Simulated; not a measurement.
# 1T-TaSe2 bilayer (AA) in a perpendicular field, part 2 of 3

Wanted: the out-of-plane response of the 1T-TaSe2 bilayer (AA). A positive field points along +c.

Plane-wave DFT, PBE-D4, built-in PAW.

So far. Step 2 (Relaxing the slab): The lattice constant a goes from 3.470 to 3.454 Å.

## (3) Atoms held, field 0, start network

A sawtooth potential applies the field, turning back in the middle of the vacuum. With the dipole correction the typed value is the field outside the slab. The induced dipole is small, so the SCF threshold is tight.

The cell differs from the one that the last finished run ended in (c 52.235 → 27.583 Å).

The input, input.yaml:

```yaml
crystal:
  lattice:
    - [3.4543749953, 0.0, 0.0]
    - [-1.7271874976, 2.9915765001, 0.0]
    - [0.0, 0.0, 27.5825062659]
  atoms:
    - { symbol: Se, position: [0.6666666667, 0.3333333333, 0.3262937716] }
    - { symbol: Ta, position: [0.0, 0.0, 0.3869410483] }
    - { symbol: Se, position: [0.3333333333, 0.6666666667, 0.4471443148] }
    - { symbol: Se, position: [0.6666666667, 0.3333333333, 0.5528556852] }
    - { symbol: Ta, position: [0.0, 0.0, 0.6130589517] }
    - { symbol: Se, position: [0.3333333333, 0.6666666667, 0.6737062284] }
kpoints:
  mp_grid: { grid: [18, 18, 1] }
  band_path:
    path: [[0, 0, 0], [0.5, 0, 0], [0.33333333, 0.33333333, 0], [0, 0, 0]]
    npoints: 16
hamiltonian:
  xc: pbe
  dispersion: d4
scf:
  occupations: { method: fermi_dirac, width: 0.05 }
  convergence: { dr2_threshold: 1.0e-10 }
efield:
  axis: 3
  dipole_correction: true
  ramp_position: 0.97
  ramp_width: 0.06
  amplitude: 0
output:
  dos: { projected: true, e_range: [-6, 5] }
  bader: true
  write_potential: true
  write_density: true
  volumetric_format: npy
  elf: true
```

Command:

```console
$ dft run input.yaml --threads 4 --pin off --max-ram 12288MiB --backend cpu --events-out ev --progress --plain --runs-dir out
```

Numbers of over 12 decimals in the logs are rounded to 6 here.

The log of the run:

```text
[...]
Crystal: 6 atoms, lattice volume = 285.038 Å³
Basis set: ecut = 420 eV, 5529 PW (Γ)
Bands: 54, of which v1, the nominal top of the filled ones, is band 45 counted from 1 (44 counted from 0)
Symmetry: 6 space group operations
k-points: 37 of 324 (time reversal used)
[...]
SCF iter   1: F=—  HF=-41747.478643 eV  |F-HF|=—  |Δ(HF+E_count)|=         —  Δρ=1.44e-3  dr2=9.72e-3  ethr=1.77e-3  p=0.000 e·Å  D=9.11e-14 V/Å  ΔV_dip=-0.00 eV  dr2_dipole=1.45e-6  V_vac-E_F(+/−)=4.88/4.88 eV  ⟨swp⟩=7.9  Hψ=7719  notcnv=0  defer=14
efield: sawtooth ramp at fractional position 0.9700 (set: `efield.ramp_position`, or a place that a band, a saddle search or an elastic batch's reference lends), width 0.0600; the density the first Hamiltonian is built on has a dipole p = 0.000 e·Å; the dipole correction subtracts the counter field D = 9.11e-14 V/Å, which shifts the + side's vacuum level by -0.00 eV against the − side's; the planar-averaged density in the ramp window peaks in size at 2.4e-5 e/Å³
[...]
SCF iter   2: F=—  HF=-41747.478035 eV  |F-HF|=—  |Δ(HF+E_count)|=   6.08e-4  Δρ=6.39e-4  dr2=2.44e-3  ethr=1.08e-5  p=0.000 e·Å  D=4.37e-7 V/Å  ΔV_dip=-0.00 eV  dr2_dipole=8.55e-7  V_vac-E_F(+/−)=4.76/4.76 eV  ⟨swp⟩=3.1  Hψ=3825  notcnv=0  defer=90
[...]
SCF iter   9: F=-41747.477831 eV  HF=-41747.477831 eV  |F-HF|=1.16e-10  |Δ(HF+E_count)|=  7.28e-11  Δρ=6.57e-8  dr2=1.65e-11  ethr=1.00e-12  p=0.000 e·Å  D=2.77e-9 V/Å  ΔV_dip=-0.00 eV  dr2_dipole=4.62e-17  V_vac-E_F(+/−)=4.72/4.72 eV  ⟨swp⟩=9.2  Hψ=6262  notcnv=0
SCF 1 converged in 9 iterations: F = -41747.477831 eV  dr2 = 1.65e-11
[...]
NSCF: frozen V_eff on 49 k-points
efield: sawtooth ramp at fractional position 0.9700 (kept from the solve that this one continues, or follows in the run), width 0.0600; the density the first Hamiltonian is built on has a dipole p = 0.000 e·Å; the dipole correction subtracts the counter field D = 2.77e-9 V/Å, which shifts the + side's vacuum level by -0.00 eV against the − side's; the planar-averaged density in the ramp window peaks in size at 2.4e-5 e/Å³
WARN: The output density's exchange-correlation potential varies sharply where the density is thin. Do not read a vacuum level from v_tot or v_xc, or from such a field of the output density. On a cell that repeats whose density bears no net charge and no dipole along the vacuum's axis use v_es (v_loc + v_h of the components); under efield.dipole_correction with no amplitude use v_es + v_field, which holds any externa [...]
SCF converged after 9 iterations
Free energy (F): -41747.477831 eV
[...]
Internal energy: -41747.446790 eV  (E = F + TS)
E sigma→0 (E₀):  -41747.462311 eV
Entropy (-TS):   -0.031040 eV (-5.173 meV/atom)
Fermi energy:    2.907092 eV
Dipole field:    D = 0.000000 V/Å  (p = 0.000000 e·Å, saw-weighted, corrected)
Work function:   Φ+ = 4.7223 eV   Φ− = 4.7223 eV
Levels:          The Fermi level and band energies are counted from a zero that moves with the ramp; work functions are not
[...]
--- Band table (eV; the first three rows and the last of 37) ---
  k-point 0: bands = [... 41 lower, 2.8393, 2.8457, 2.9499, 2.9499, 3.1624, 3.1624, 3.1731, 3.1731, ... 5 higher]
  k-point 1: bands = [... 41 lower, 2.3312, 2.5029, 2.5936, 2.9101, 3.2350, 3.4601, 3.4933, 3.5286, ... 5 higher]
  k-point 2: bands = [... 41 lower, 1.5273, 2.0828, 2.1799, 2.8549, 3.1245, 3.6796, 3.8954, 3.9380, ... 5 higher]
  k-point 36: bands = [... 41 lower, -0.3790, -0.3790, -0.2877, 4.1766, 4.1766, 4.4126, 4.4254, 4.5969, ... 5 higher]
--- Bader charges: 6 sites ---
  site symbol  charge [e]  shift [e]
     0     Se     -0.7851     0.0025
     1     Ta      1.5714     0.0050
     2     Se     -0.7863     0.0025
     3     Se     -0.7861     0.0025
     4     Ta      1.5712     0.0050
     5     Se     -0.7851     0.0025
  estimated error of the sums over rays = 6.7e-4 e
```

Wall time 40 s (4 threads of Arm Neoverse V1, shared host); peak memory 1 GiB; 2.6 min of CPU time.

This step gave:

```yaml
energy_at_zero_smearing: -41747.4623 eV
work_function_upper_face: 4.722 eV
dipole_along_the_normal: 1.64e-8 e·Å
```

Running mean over a fixed 2.7 Å (it still follows the layers) of the planar mean; the ramp of the sawtooth is left out. The electron's electrostatic potential energy less the Fermi level by z:

| z (Å) | electron's electrostatic potential energy less the Fermi level (eV) |
| --- | --- |
| 3.5 | 4.72 |
| 4.0 | 4.72 |
| 4.5 | 4.72 |
| 5.0 | 4.72 |
| 5.5 | 4.71 |
| 6.0 | 4.68 |
| 6.5 | 4.52 |
| 7.0 | 3.82 |
| 7.5 | 2.36 |
| 8.0 | 0.682 |
| 8.5 | -1.19 |
| 9.0 | -3.66 |
| 9.5 | -6.88 |
| 10.0 | -8.54 |
| 10.5 | -8.93 |
| 11.0 | -8.88 |
| 11.5 | -8.33 |
| 12.0 | -6.02 |
| 12.5 | -2.91 |
| 13.0 | -1.07 |
| 13.5 | -0.400 |
| 14.0 | -0.374 |
| 14.5 | -0.868 |
| 15.0 | -2.52 |
| 15.5 | -5.48 |
| 16.0 | -8.09 |
| 16.5 | -8.84 |
| 17.0 | -8.95 |
| 17.5 | -8.65 |
| 18.0 | -7.30 |
| 18.5 | -4.18 |
| 19.0 | -1.52 |
| 19.5 | 0.387 |
| 20.0 | 2.10 |
| 20.5 | 3.61 |
| 21.0 | 4.47 |
| 21.5 | 4.66 |
| 22.0 | 4.71 |
| 22.5 | 4.72 |
| 23.0 | 4.72 |
| 23.5 | 4.72 |
| 24.0 | 4.72 |

The density of states has structure finer than the step of the table below, so its rows give means over 0.2 eV, whole bins alone (the curve runs from -6 to 1.99 eV). Peaks (eV: height): -5.06: 13.3, -5.01: 13.7, -3.85: 8.68, -3.52: 12.0, -3.33: 9.36, -2.94: 11.6, -2.33: 10.1.

Density of states against energy, zero at the Fermi level; means over each step:

energy (eV), density of states (states/eV a cell) and a bar from the least value:
```
     -5.8        2.8 ######
     -5.6        4.2 ############
     -5.4        3.3 ########
     -5.2        2.0 ###
     -5.0        8.9 ##############################
     -4.8        3.7 ##########
     -4.6        4.5 #############
     -4.4        2.7 #####
     -4.2        3.9 ##########
     -4.0        5.8 ##################
     -3.8        6.5 ####################
     -3.6        7.1 #######################
     -3.4        7.6 #########################
     -3.2        6.0 ##################
     -3.0        7.9 ##########################
     -2.8        6.3 ####################
     -2.6        4.8 ##############
     -2.4        5.9 ##################
     -2.2        4.2 ############
     -2.0        3.2 ########
     -1.8        3.5 #########
     -1.6        3.6 #########
     -1.4        2.3 ####
     -1.2        1.3 
     -1.0        1.3 
     -0.8        1.8 ##
     -0.6        2.1 ###
     -0.4        2.3 ####
     -0.2        2.7 #####
      0.0        3.9 ##########
      0.2        3.0 #######
      0.4        2.2 ###
      0.6        1.7 #
      0.8        2.7 ######
      1.0        4.1 ###########
      1.2        3.6 #########
      1.4        3.8 ##########
      1.6        3.7 ##########
      1.8        3.6 #########
```

Projected DOS per atom over height of the atomic layer and energy from the Fermi level. Layers: Se Ta Se Se Ta Se from below.

Values in states/eV, 22 rows by 6 columns, each cell a mean:
```
0.23 1.40 0.19 0.19 1.40 0.23
0.29 1.27 0.26 0.26 1.27 0.29
0.36 1.20 0.35 0.35 1.20 0.36
0.22 0.73 0.21 0.21 0.73 0.22
0.16 0.89 0.18 0.18 0.89 0.16
0.25 1.13 0.23 0.23 1.13 0.25
0.22 0.72 0.21 0.21 0.72 0.22
0.20 0.55 0.20 0.20 0.55 0.20
0.20 0.28 0.17 0.17 0.28 0.20
0.54 0.27 0.47 0.47 0.27 0.54
0.73 0.33 0.65 0.65 0.33 0.73
0.91 0.38 0.84 0.84 0.38 0.91
1.07 0.53 0.97 0.97 0.53 1.07
1.27 1.17 1.22 1.22 1.17 1.27
1.04 1.13 1.12 1.12 1.13 1.04
1.14 0.96 1.12 1.12 0.96 1.14
0.90 0.91 1.04 1.04 0.91 0.90
0.74 0.47 0.35 0.35 0.47 0.74
1.00 0.53 0.70 0.70 0.53 1.00
0.92 0.68 1.15 1.15 0.68 0.92
0.46 0.59 0.78 0.78 0.59 0.46
0.35 0.47 0.56 0.56 0.47 0.35
```
Columns: height of the atomic layer (Å) from 9 to 18.6 (not evenly spaced); rows upwards: energy from the Fermi level (eV) from -5.96 to 1.96.

The electronic bands at the labelled points (eV, zero at the Fermi level):

| point | band 41 | band 42 | band 43 | band 44 | band 45 | band 46 | band 47 | band 48 |
| --- | --- | --- | --- | --- | --- | --- | --- | --- |
| Γ | -0.07 | -0.07 | -0.06 | 0.04 | 0.04 | 0.26 | 0.26 | 0.27 |
| halfway | -2.27 | -1.72 | -1.49 | -1.37 | -0.59 | -0.41 | 1.25 | 1.65 |
| M | -2.99 | -2.32 | -1.53 | -1.33 | -1.22 | -0.99 | 2.35 | 2.35 |
| halfway | -3.34 | -3.11 | -2.81 | -2.57 | -0.02 | 0.32 | 2.01 | 2.15 |
| K | -3.43 | -3.29 | -3.29 | -3.19 | 1.27 | 1.27 | 1.51 | 1.52 |
| halfway | -2.79 | -2.76 | -1.96 | -1.72 | 0.16 | 0.36 | 0.78 | 1.04 |
| Γ | -0.07 | -0.07 | -0.06 | 0.04 | 0.04 | 0.26 | 0.26 | 0.27 |

ELF in the ca plane at fractional y = 0.000, with atoms of Ta within 0.2 Å of it. It is the smooth field of the valence electrons, not physical close to the nuclei.

Values, 5 rows by 16 columns, each cell a mean:
```
0.00 0.00 0.00 0.00 0.00 0.01 0.12 0.26 0.51 0.50 0.26 0.09 0.06 0.25 0.44 0.56
0.00 0.00 0.00 0.00 0.01 0.13 0.51 0.63 0.30 0.31 0.63 0.36 0.25 0.64 0.38 0.26
0.00 0.00 0.00 0.00 0.01 0.24 0.68 0.71 0.42 0.44 0.71 0.48 0.35 0.72 0.52 0.35
0.00 0.00 0.00 0.00 0.00 0.08 0.39 0.54 0.33 0.33 0.54 0.28 0.19 0.55 0.35 0.34
0.00 0.00 0.00 0.00 0.00 0.01 0.07 0.19 0.50 0.50 0.19 0.06 0.03 0.18 0.46 0.50
```
Columns run along c (16.0 Å, from fractional 0.07 to 0.65 of the cell), rows up along a (3.5 Å). Atoms in or near the plane, at fractional coordinates: Ta at (0.39, 0.00), Ta at (0.61, 0.00).

Valence density in the ca plane at fractional y = 0.000, with atoms of Ta within 0.2 Å of it. It is the smooth field of the valence electrons, not physical close to the nuclei.

Ten steps, logarithmic in the rise over the least value, from '0' (0.0 e/Å³) to '9' (4.3 e/Å³), each cell a mean:
```
00000000000000000112347999853221001123479999
00000000000000000123345888644322111233457887
00000000000000001234444455444432112344444554
00000000000000001345554333445543222445544334
00000000000000001345554333445543223455543334
00000000000000001234544444445443212345444444
00000000000000001233445676544432111234446775
00000000000000000122346999853321101223468998
00000000000000000112348999953211000123479999
```
Columns run along c (16.0 Å, from fractional 0.07 to 0.65 of the cell), rows up along a (3.5 Å). Atoms in or near the plane, at fractional coordinates: Ta at (0.39, 0.00), Ta at (0.61, 0.00).

Electrostatic potential energy in the ca plane at fractional y = 0.000, with atoms of Ta within 0.2 Å of it. With pseudopotentials it is smooth inside the atoms' cores, unlike the true potential.

Values in eV, 5 rows by 16 columns, each cell a mean:
```
  8   8   8   8   8   7   7   2 -34 -33   2   7   7   4 -24 -41
  8   8   8   8   8   7   5   1  -5  -4   1   5   6   1  -2  -7
  8   8   8   8   8   7   3  -3   2   2  -3   3   5  -3   2   2
  8   8   8   8   8   7   5   2 -12 -11   2   5   6   3  -7 -15
  8   8   8   8   8   7   7   2 -40 -39   2   7   7   4 -29 -47
```
Columns run along c (16.0 Å, from fractional 0.07 to 0.65 of the cell; values clipped at the 3rd and 97th percentile), rows up along a (3.5 Å). Atoms in or near the plane, at fractional coordinates: Ta at (0.39, 0.00), Ta at (0.61, 0.00).

The work function of the upper face is 4.72 eV.

## (4) Atoms held, field 0.03 V/Å

input.yaml: that of step 3 with these lines changed.

```diff
@@ -28,6 +28,4 @@
   ramp_width: 0.06
-  amplitude: 0
+  amplitude: 0.03
 output:
-  dos: { projected: true, e_range: [-6, 5] }
-  bader: true
   write_potential: true
@@ -35,2 +33 @@
   volumetric_format: npy
-  elf: true
```

The log of the run:

```text
[...]
Crystal: 6 atoms, lattice volume = 285.038 Å³
Basis set: ecut = 420 eV, 5529 PW (Γ)
Bands: 54, of which v1, the nominal top of the filled ones, is band 45 counted from 1 (44 counted from 0)
Symmetry: 6 space group operations
k-points: 37 of 324 (time reversal used)
[...]
k-point 0: bands = [... 41 lower, 2.8392, 2.8456, 2.9498, 2.9498, 3.1624, 3.1624, 3.1731, 3.1731, ... 5 higher]
  k-point 1: bands = [... 41 lower, 2.3312, 2.5028, 2.5936, 2.9101, 3.2350, 3.4600, 3.4932, 3.5285, ... 5 higher]
  k-point 2: bands = [... 41 lower, 1.5273, 2.0827, 2.1798, 2.8549, 3.1244, 3.6795, 3.8953, 3.9380, ... 5 higher]
  k-point 36: bands = [... 41 lower, -0.3816, -0.3765, -0.2877, 4.1762, 4.1769, 4.4126, 4.4254, 4.5969, ... 5 higher]
[key lines of the parts left out:]
SCF converged after 11 iterations
Free energy (F): -41747.478134 eV
Fermi energy:    2.907055 eV
Dipole field:    D = 0.012819 V/Å  (p = 0.020193 e·Å, saw-weighted, corrected)
```

Run time: 30 s. Hardware: 4 threads; peak memory 0.98 GiB; 2 min of CPU time.

The dipole is 0.0202 e·Å.

## (5) Single point, field -0.03 V/Å

input.yaml: that of step 4 with these lines changed.

```diff
@@ -28,3 +28,3 @@
   ramp_width: 0.06
-  amplitude: 0.03
+  amplitude: -0.03
 output:
```

The log of the run:

```text
[...]
Crystal: 6 atoms, lattice volume = 285.038 Å³
Basis set: ecut = 420 eV, 5529 PW (Γ)
Bands: 54, of which v1, the nominal top of the filled ones, is band 45 counted from 1 (44 counted from 0)
Symmetry: 6 space group operations
k-points: 37 of 324 (time reversal used)
[...]
k-point 0: bands = [... 41 lower, 2.8392, 2.8456, 2.9498, 2.9498, 3.1624, 3.1624, 3.1731, 3.1731, ... 5 higher]
  k-point 1: bands = [... 41 lower, 2.3312, 2.5028, 2.5936, 2.9101, 3.2350, 3.4600, 3.4932, 3.5285, ... 5 higher]
  k-point 2: bands = [... 41 lower, 1.5273, 2.0827, 2.1798, 2.8549, 3.1244, 3.6795, 3.8953, 3.9380, ... 5 higher]
  k-point 36: bands = [... 41 lower, -0.3816, -0.3765, -0.2877, 4.1762, 4.1769, 4.4126, 4.4254, 4.5969, ... 5 higher]
[key lines of the parts left out:]
SCF converged after 11 iterations
Free energy (F): -41747.478134 eV
Fermi energy:    2.907055 eV
Dipole field:    D = -0.012819 V/Å  (p = -0.020193 e·Å, saw-weighted, corrected)
```

It took 30 s on 4 threads; peak memory 0.98 GiB; 2 min of CPU time.

The dipole is -0.0202 e·Å.

## (6) Atoms held, field 0.15 V/Å

input.yaml: that of step 5 with these lines changed.

```diff
@@ -26,5 +26,5 @@
   dipole_correction: true
-  ramp_position: 0.97
-  ramp_width: 0.06
-  amplitude: -0.03
+  ramp_position: 0.9601
+  ramp_width: 0.0798
+  amplitude: 0.15
 output:
```

The log of the run:

```text
[...]
Crystal: 6 atoms, lattice volume = 285.038 Å³
Basis set: ecut = 420 eV, 5529 PW (Γ)
Bands: 54, of which v1, the nominal top of the filled ones, is band 45 counted from 1 (44 counted from 0)
Symmetry: 6 space group operations
k-points: 37 of 324 (time reversal used)
[...]
k-point 0: bands = [... 41 lower, 2.8381, 2.8446, 2.9492, 2.9492, 3.1613, 3.1613, 3.1724, 3.1724, ... 5 higher]
  k-point 1: bands = [... 41 lower, 2.3305, 2.5018, 2.5928, 2.9091, 3.2341, 3.4590, 3.4922, 3.5279, ... 5 higher]
  k-point 2: bands = [... 41 lower, 1.5266, 2.0817, 2.1791, 2.8539, 3.1236, 3.6784, 3.8942, 3.9373, ... 5 higher]
  k-point 36: bands = [... 41 lower, -0.3924, -0.3665, -0.2884, 4.1739, 4.1773, 4.4116, 4.4246, 4.5958, ... 5 higher]
[key lines of the parts left out:]
SCF converged after 11 iterations
Free energy (F): -41747.485403 eV
Fermi energy:    2.906143 eV
Dipole field:    D = 0.064100 V/Å  (p = 0.100972 e·Å, saw-weighted, corrected)
```

It took 30 s on 4 threads; peak memory 0.98 GiB; 2 min of CPU time.

The dipole is 0.101 e·Å.

## (7) Atoms held, field 0.25 V/Å

input.yaml: that of step 6 with these lines changed.

```diff
@@ -28,3 +28,3 @@
   ramp_width: 0.0798
-  amplitude: 0.15
+  amplitude: 0.25
 output:
```

The log of the run:

```text
[...]
Crystal: 6 atoms, lattice volume = 285.038 Å³
Basis set: ecut = 420 eV, 5529 PW (Γ)
Bands: 54, of which v1, the nominal top of the filled ones, is band 45 counted from 1 (44 counted from 0)
Symmetry: 6 space group operations
k-points: 37 of 324 (time reversal used)
[...]
k-point 0: bands = [... 41 lower, 2.8360, 2.8427, 2.9480, 2.9480, 3.1594, 3.1594, 3.1711, 3.1711, ... 5 higher]
  k-point 1: bands = [... 41 lower, 2.3293, 2.4998, 2.5915, 2.9072, 3.2325, 3.4571, 3.4901, 3.5266, ... 5 higher]
  k-point 2: bands = [... 41 lower, 1.5254, 2.0798, 2.1777, 2.8521, 3.1220, 3.6763, 3.8922, 3.9360, ... 5 higher]
  k-point 36: bands = [... 41 lower, -0.4018, -0.3588, -0.2898, 4.1710, 4.1766, 4.4097, 4.4232, 4.5941, ... 5 higher]
[key lines of the parts left out:]
SCF converged after 11 iterations
Free energy (F): -41747.498868 eV
Fermi energy:    2.904441 eV
Dipole field:    D = 0.106849 V/Å  (p = 0.168311 e·Å, saw-weighted, corrected)
```

Elapsed: 30 s, on 4 threads; peak memory 0.97 GiB.

The dipole is 0.168 e·Å.

## (8) Atoms held, field -0.25 V/Å

input.yaml: that of step 7 with these lines changed.

```diff
@@ -28,4 +28,6 @@
   ramp_width: 0.0798
-  amplitude: 0.25
+  amplitude: -0.25
 output:
+  dos: { projected: true, e_range: [-6, 5] }
+  bader: true
   write_potential: true
@@ -33 +35,2 @@
   volumetric_format: npy
+  elf: true
```

The log of the run:

```text
[...]
Crystal: 6 atoms, lattice volume = 285.038 Å³
Basis set: ecut = 420 eV, 5529 PW (Γ)
Bands: 54, of which v1, the nominal top of the filled ones, is band 45 counted from 1 (44 counted from 0)
Symmetry: 6 space group operations
k-points: 37 of 324 (time reversal used)
[...]
k-point 36: bands = [... 41 lower, -0.4018, -0.3588, -0.2898, 4.1710, 4.1766, 4.4097, 4.4232, 4.5941, ... 5 higher]
--- Bader charges: 6 sites ---
  site symbol  charge [e]  shift [e]
     0     Se     -0.7725     0.0025
     1     Ta      1.5731     0.0050
     2     Se     -0.7863     0.0025
     3     Se     -0.7862     0.0025
     4     Ta      1.5696     0.0050
     5     Se     -0.7977     0.0025
  estimated error of the sums over rays = 6.2e-4 e
[key lines of the parts left out:]
SCF converged after 11 iterations
Free energy (F): -41747.498868 eV
Fermi energy:    2.904441 eV
Dipole field:    D = -0.106849 V/Å  (p = -0.168311 e·Å, saw-weighted, corrected)
```

It took 43 s on 4 threads; peak memory 1 GiB; 2.8 min of CPU time.

The dipole is -0.168 e·Å.

[end of part 2 of 3]

[Logs are printed without paths, hosts, clocks, repeated set-up lines and the standing remarks that a program may print on its own settings, such as how far it seeks lower states.]

[Hosts, paths, dates, database ids (printed as entryN), source tags and the programs' standing remarks are cut or masked in the printed files.]

[Maps of the electrostatic potential energy from the program leave out the sawtooth potential of an applied field or a dipole correction, so their vacuum need not be flat; planar profiles and work functions include it.]

[The density of states shown here was stored with 400 of the rows of the run's finer table, so its peaks can read low, often by over a quarter, or be missed, and its means over a window can be off by a tenth or more.]
